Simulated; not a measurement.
# I(V) of Mg(0001) + 1 ML H (hollow) / vacuum / Mg(0001)

Does a monolayer on one electrode make the current depend on the sign of the bias? Case: Mg(0001) + 1 ML H (hollow) / vacuum / Mg(0001).

Main program and level: unnamed code; plane-wave DFT, PBE, PAW files; relaxation of a short slab with its outermost layers held, in the first sound run; inputs show where later runs differ.

## 1. The starting structure

The cell holds 9 atoms: 8 Mg and 1 H. Cell: a = 3.209 Å, b = 3.209 Å, c = 35.896 Å, α = 90.0°, β = 90.0°, γ = 120.0°. It derives from Mg. Vacuum lies along c.

## 2. Relaxation of a short slab

The distances at the junction aren't known in advance. A short slab of four layers a side finds them cheaply; its lowest layers are held, and so are the top ones, which fixes the distance between the electrodes.

a

Contents of input.yaml:

```yaml
crystal:
  lattice:
    - [3.20927, 0.0, 0.0]
    - [-1.604635, 2.7793093476, 0.0]
    - [0.0, 0.0, 35.8961197312]
  atoms:
    - { symbol: Mg, position: [0.3333333333, 0.6666666667, 0.1671489856] }
    - { symbol: Mg, position: [0.0, 0.0, 0.2397241001] }
    - { symbol: Mg, position: [0.3333333333, 0.6666666667, 0.3122992146] }
    - { symbol: Mg, position: [0.0, 0.0, 0.3848743291] }
    - { symbol: H, position: [0.3333333333, 0.6666666667, 0.4061894389] }
    - { symbol: Mg, position: [0.0, 0.0, 0.5315511781] }
    - { symbol: Mg, position: [0.3333333333, 0.6666666667, 0.6041262926] }
    - { symbol: Mg, position: [0.0, 0.0, 0.6767014071] }
    - { symbol: Mg, position: [0.3333333333, 0.6666666667, 0.7492765216] }
kpoints:
  mp_grid: { grid: [9, 9, 1] }
hamiltonian:
  xc: pbe
scf:
  occupations: { method: fermi_dirac, width: 0.1 }
relax:
  f_tol: 0.03
  max_steps: 80
  constraints: [{ sites: [0, 1, 8, 7] }]
output:
  write_potential: true
  write_density: true
  volumetric_format: npy
```

Started as:

```bash
$ dft run input.yaml --threads 8 --pin off --max-ram 14336MiB --backend cpu --events-out ev --progress --plain --runs-dir out
```

Numbers of over 12 decimals in the logs are rounded to 6 here.

What it wrote:

```text
Engine: dft, aarch64-unknown-linux-gnu
Pseudopotentials: kind: paw
Pseudopotential: Mg, paw, valence charge 10, recommended cutoff 420 eV (normal), Mg.paw
Pseudopotential: H, paw, valence charge 1, recommended cutoff 420 eV (normal), H.paw
Functional definition: PBE
  parameter kappa = 0.804
  parameter beta = 0.066725
  exchange = pbe_x(kappa = kappa, mu = beta*pi^2/3)
  correlation = pbe_c(beta = beta)
Crystal: 9 atoms, lattice volume = 320.177 Å³
Basis set: ecut = 420 eV, 6335 PW (Γ), exchange–correlation on 48×48×480 points (8 copies of the dense FFT grid, shifted against one another)
Bands: 50, of which v1, the nominal top of the filled ones, is band 41 counted from 1 (40 counted from 0)
Symmetry: 6 space group operations
Space group: P3m1 (ITA 156), of the structure as read, at distance tolerance 6.8e-5 Å
k-points: 12 of 81 (time reversal used)
Non-local potential: Mg, projectors of the file, l = 0: 3, l = 1: 2, l = 2: 1
Non-local potential: H, projectors of the file, l = 0: 2, l = 1: 1
PAW form: soft (Blöchl's): semilocal exchange-correlation on the pseudo side does not see the compensation charge
PAW one-centre angular grid: Mg, 110 points (default); XC on 64 Gauss nodes
PAW one-centre angular grid: H, 110 points (default); XC on 64 Gauss nodes
Initial density: superposition of atomic densities (neutral atoms: chi_scale 0, normalization atom), corrected by the library's trained network
Initial wavefunctions: pseudopotential atomic-orbital guess
Functional: x = pbe(κ = 0.804, μ = 0.219515), c = pbe(β = 0.066725)
SCF iter   1: F=—  HF=-15405.477646 eV  |F-HF|=—  |Δ(HF+E_count)|=         —  Δρ=6.58e-3  dr2=2.85e1  ethr=1.77e-3  ⟨swp⟩=13.6  Hψ=2996  notcnv=0  defer=5
preconditioner: auto → LDOS  [metal: Δε(μ)=0.053 eV  Ē_g=5.206 eV  σ=0.100 eV  W_gap=0.13  n_scr=24 (ndim 8)  ℏωp=8.6 eV  f_vac=0.349  D(μ)=3.31/eV (n_scr^D=14)  β→1.0]
SCF iter   2: F=—  HF=-15405.152769 eV  |F-HF|=—  |Δ(HF+E_count)|=   3.25e-1  Δρ=2.15e-3  dr2=1.75e0  ethr=1.77e-3  ⟨swp⟩=2.2  Hψ=754  notcnv=0  defer=6
SCF iter   3: F=—  HF=-15405.132786 eV  |F-HF|=—  |Δ(HF+E_count)|=   2.00e-2  Δρ=4.61e-4  dr2=2.22e-2  ethr=1.77e-3  ⟨swp⟩=1.3  Hψ=612  notcnv=0  defer=6
SCF iter   4: F=—  HF=-15405.132215 eV  |F-HF|=—  |Δ(HF+E_count)|=   5.71e-4  Δρ=1.56e-4  dr2=1.42e-3  ethr=2.75e-5  ⟨swp⟩=1.9  Hψ=655  notcnv=0  defer=7
SCF iter   5: F=—  HF=-15405.132140 eV  |F-HF|=—  |Δ(HF+E_count)|=   7.50e-5  Δρ=4.48e-5  dr2=3.89e-4  ethr=1.75e-6  ⟨swp⟩=2.0  Hψ=682  notcnv=0  defer=7
SCF iter   6: F=-15405.132129 eV  HF=-15405.132134 eV  |F-HF|=5.18e-6  |Δ(HF+E_count)|=   5.76e-6  Δρ=1.04e-5  dr2=5.53e-6  ethr=2.78e-8  ⟨swp⟩=10.7  Hψ=4123  notcnv=0
SCF 1 converged in 6 iterations: F = -15405.132129 eV  dr2 = 5.53e-6
  Residual-converged pass: ⟨swp⟩=1.0  Hψ=648  notcnv=0  max |occ|·‖R‖ = 7.0e-9 eV (tolerance 1.0e-8 eV)  dr2=5.53e-6  dr2_onsite=9.66e-8  max |Δocc| = 1.0e-11
  greatest PAW one-centre occupation: 1.000 electrons in one spin orbital (limit 2), on the Mg atom at site 7 (counted from 0), in its partial waves of l = 0
relax step   1: F+E_penalty+E_count = -15405.13212921 eV  Δ(F+E_penalty+E_count) = +0.000e0 eV  max|allowed force component| = 1.539e-1 eV/Å  Δτ_max = 0.0000 Å  (6 SCF iters, dr2 threshold 2.25e-5 eV, accepted)
Initial density: handed on by an earlier stage of this run
Initial wavefunctions: those handed on with the density
iter 1 solved again at ethr=2.65e-5 eV; its pass at ethr=3.10e-3 eV (dr2=2.14e-2 eV) is discarded
SCF iter   1: F=—  HF=-15405.143196 eV  |F-HF|=—  |Δ(HF+E_count)|=         —  Δρ=1.82e-3  dr2=2.03e-2  ethr=2.65e-5  ⟨swp⟩=1.7  Hψ=1712  notcnv=0  defer=7
preconditioner: auto → LDOS  [metal: Δε(μ)=0.084 eV  Ē_g=5.161 eV  σ=0.100 eV  W_gap=0.20  n_scr=24 (ndim 8)  ℏωp=8.6 eV  f_vac=0.345  D(μ)=4.59/eV (n_scr^D=18)  β→1.0]
SCF iter   2: F=—  HF=-15405.139452 eV  |F-HF|=—  |Δ(HF+E_count)|=   3.74e-3  Δρ=2.75e-4  dr2=1.64e-3  ethr=2.50e-5  ⟨swp⟩=2.0  Hψ=723  notcnv=0  defer=7
SCF iter   3: F=—  HF=-15405.139539 eV  |F-HF|=—  |Δ(HF+E_count)|=   8.67e-5  Δρ=6.53e-5  dr2=1.05e-4  ethr=2.03e-6  ⟨swp⟩=2.0  Hψ=724  notcnv=0  defer=7
SCF iter   4: F=—  HF=-15405.139543 eV  |F-HF|=—  |Δ(HF+E_count)|=   3.54e-6  Δρ=1.89e-5  dr2=9.29e-6  ethr=1.29e-7  ⟨swp⟩=2.0  Hψ=683  notcnv=0  defer=7
SCF iter   5: F=-15405.139542 eV  HF=-15405.139543 eV  |F-HF|=7.21e-7  |Δ(HF+E_count)|=   5.06e-7  Δρ=6.89e-6  dr2=1.05e-6  ethr=1.83e-9  ⟨swp⟩=10.5  Hψ=4180  notcnv=0
SCF 2 converged in 5 iterations: F = -15405.139542 eV  dr2 = 1.05e-6
relax step   2: F+E_penalty+E_count = -15405.13954243 eV  Δ(F+E_penalty+E_count) = -7.413e-3 eV  max|allowed force component| = 4.843e-2 eV/Å  Δτ_max = 0.0834 Å  (5 SCF iters, dr2 threshold 1.48e-6 eV, accepted)
SCF iter   1: F=—  HF=-15405.140366 eV  |F-HF|=—  |Δ(HF+E_count)|=         —  Δρ=3.17e-4  dr2=1.60e-3  ethr=1.25e-5  ⟨swp⟩=3.0  Hψ=1024  notcnv=0  defer=7
preconditioner: auto → LDOS  [metal: Δε(μ)=0.085 eV  Ē_g=5.164 eV  σ=0.100 eV  W_gap=0.21  n_scr=24 (ndim 8)  ℏωp=8.6 eV  f_vac=0.346  D(μ)=4.57/eV (n_scr^D=18)  β→1.0]
SCF iter   2: F=—  HF=-15405.140242 eV  |F-HF|=—  |Δ(HF+E_count)|=   1.24e-4  Δρ=5.70e-5  dr2=6.07e-5  ethr=1.98e-6  ⟨swp⟩=2.0  Hψ=776  notcnv=0  defer=7
SCF iter   3: F=—  HF=-15405.140239 eV  |F-HF|=—  |Δ(HF+E_count)|=   2.63e-6  Δρ=1.56e-5  dr2=3.85e-6  ethr=7.49e-8  ⟨swp⟩=2.0  Hψ=708  notcnv=0  defer=7
SCF iter   4: F=—  HF=-15405.140239 eV  |F-HF|=—  |Δ(HF+E_count)|=   4.94e-8  Δρ=5.59e-6  dr2=7.21e-7  ethr=4.75e-9  ⟨swp⟩=2.0  Hψ=717  notcnv=0  defer=7
SCF iter   5: F=-15405.140239 eV  HF=-15405.140239 eV  |F-HF|=4.93e-8  |Δ(HF+E_count)|=   1.71e-8  Δρ=2.85e-6  dr2=9.49e-8  ethr=1.23e-10  ⟨swp⟩=8.4  Hψ=3707  notcnv=0
SCF 3 converged in 5 iterations: F = -15405.140239 eV  dr2 = 9.49e-8
relax step   3: F+E_penalty+E_count = -15405.14023911 eV  Δ(F+E_penalty+E_count) = -6.967e-4 eV  max|allowed force component| = 7.071e-3 eV/Å  Δτ_max = 0.0145 Å  (5 SCF iters, accepted)
NSCF: frozen V_eff on 12 k-points
the band table was solved once a step of the walk had ended and its energy, with any forces and stress, was formed, with the checks that follow a solve (2936 applications of the Hamiltonian). They found nothing against the state; the energy, forces and stress were not computed again (output.eigenvalues in the input reference)
WARN: The output density's exchange-correlation potential varies sharply where the density is thin. Do not read a vacuum level from v_tot or v_xc, or from such a field of the output density. On a cell that repeats whose density bears no net charge and no dipole along the vacuum's axis use v_es (v_loc + v_h of the components); under efield.dipole_correction with no amplitude use v_es + v_field, which holds any externa [...]
SCF converged after 5 iterations
Free energy (F): -15405.140239 eV
Harris-Foulkes:  -15405.140239 eV  (|F-HF|=4.93e-8)
Internal energy: -15404.992959 eV  (E = F + TS)
E sigma→0 (E₀):  -15405.066599 eV
Entropy (-TS):   -0.147280 eV (-16.364 meV/atom)
Fermi energy:    1.807303 eV
--- Per-component energies (eV) ---
  E_band       = -3179.161089
  E_kinetic    = 609.479160
  E_local      = -54240.583662  (includes V_loc(G=0)·N_el)
  E_nonlocal   = 767.103424
  E_hartree    = 25107.707886
  E_xc         = -233.873329
  E_vxc        = -301.575485  (∫ρ·V_xc dr)
  E_paw        = -2341.673783  (= ΣΔE_a)
  E_vpaw       = -228.986162  (= ΣTr[D̂ρ^β])
  E_aug_tail   = -0.001167  (compensation charges beyond the density's cutoff)
  E_ewald      = 14926.848512
  E_smearing   = -0.147280  (= −TS)
  E_closure    = -0.000000  (closes the sum)
  Σ components = -15405.140239   (vs F -15405.140239, Δ=0.00e0)
--- Forces (eV/Å), atoms counted from 1 ---
  atom   1  Mg     0.00000000     0.00000000    -0.02876287
  atom   2  Mg     0.00000000    -0.00000000     0.04834735
  atom   3  Mg    -0.00000000     0.00000000     0.00180381
  atom   4  Mg     0.00000000     0.00000000    -0.00296909
  atom   5  H      0.00000000    -0.00000000     0.00146859
  atom   6  Mg     0.00000000    -0.00000000    -0.00707071
  atom   7  Mg     0.00000000     0.00000000     0.00393726
  atom   8  Mg     0.00000000    -0.00000000    -0.05903865
  atom   9  Mg     0.00000000     0.00000000     0.04226178
  max |Σ_I F_I| component: 2.25e-5 eV/Å
--- Band table (eV; the first three rows and the last of 12) ---
  k-point 0: bands = [... 37 lower, -2.6918, -1.7359, -0.9400, 0.2531, 0.8245, 2.6289, 3.1252, 4.4787, ... 5 higher]
  k-point 1: bands = [... 37 lower, -2.4543, -1.5100, -0.7040, 0.4739, 1.0476, 2.8545, 3.3433, 4.7025, ... 5 higher]
  k-point 2: bands = [... 37 lower, -1.7462, -0.8418, -0.0027, 1.1298, 1.7157, 3.5094, 3.9563, 5.2670, ... 5 higher]
  k-point 11: bands = [... 37 lower, 1.5228, 1.5317, 1.9688, 2.1233, 2.1855, 2.2066, 2.2121, 3.1176, ... 5 higher]
--- Relaxed structure (3 steps of the walk, 3 accepted, 0 SCFs on fresh bases) ---
  F+E_penalty+E_count = -15405.14023911 eV   max|allowed force component| = 7.071e-3 eV/Å
  atoms:
    - { symbol: Mg, position: [0.333333, 0.666667, 0.167149] }
    - { symbol: Mg, position: [0.0, -3.083952846216892e-17, 0.239724] }
    - { symbol: Mg, position: [0.333333, 0.666667, 0.312003] }
    - { symbol: Mg, position: [0, -3.083952846216893e-17, 0.384607] }
    - { symbol: H, position: [0.333333, 0.666667, 0.408107] }
    - { symbol: Mg, position: [0.0, -3.083952846216892e-17, 0.530808] }
    - { symbol: Mg, position: [0.333333, 0.666667, 0.604720] }
    - { symbol: Mg, position: [0.0, -3.083952846216892e-17, 0.676701] }
    - { symbol: Mg, position: [0.333333, 0.666667, 0.749277] }
```

Elapsed: 9.8 s, on 8 threads of Arm Neoverse N1, shared host; peak memory 0.92 GiB; 68 s of CPU time.

The steps of the relaxation:

| step | energy less that of the first step (eV) | largest force component (eV/Å) |
| --- | --- | --- |
| 1 | 0.0000 | 0.1539 |
| 2 | -0.0074 | 0.0484 |
| 3 | -0.0081 | 0.0071 |

Forces are held to the 6 operations that the run works with; a distortion that breaks them can't arise in this run.

The atoms that moved most (Å):

```csv
atom,dx,dy,dz,length
H5,0.000,0.000,0.069,0.069
Mg6,0.000,0.000,-0.027,0.027
Mg7,0.000,0.000,0.021,0.021
Mg3,0.000,0.000,-0.011,0.011
Mg4,0.000,0.000,-0.010,0.010
```

This step gave:

```yaml
free_energy: -15405.1402 eV
energy_at_zero_smearing: -15405.0666 eV
fermi_energy: 1.807 eV
```

The largest force component on a free atom ends at 0.0071 eV/Å, under the tolerance of 0.03, after 3 steps.

(Part 1 of 2 ends here.)

[Logs are printed without paths, hosts, clocks, repeated set-up lines and the standing remarks that a program may print on its own settings, such as how far it seeks lower states.]

[Hosts, paths, dates, database ids (printed as entryN), source tags and the programs' standing remarks are cut or masked in the printed files.]
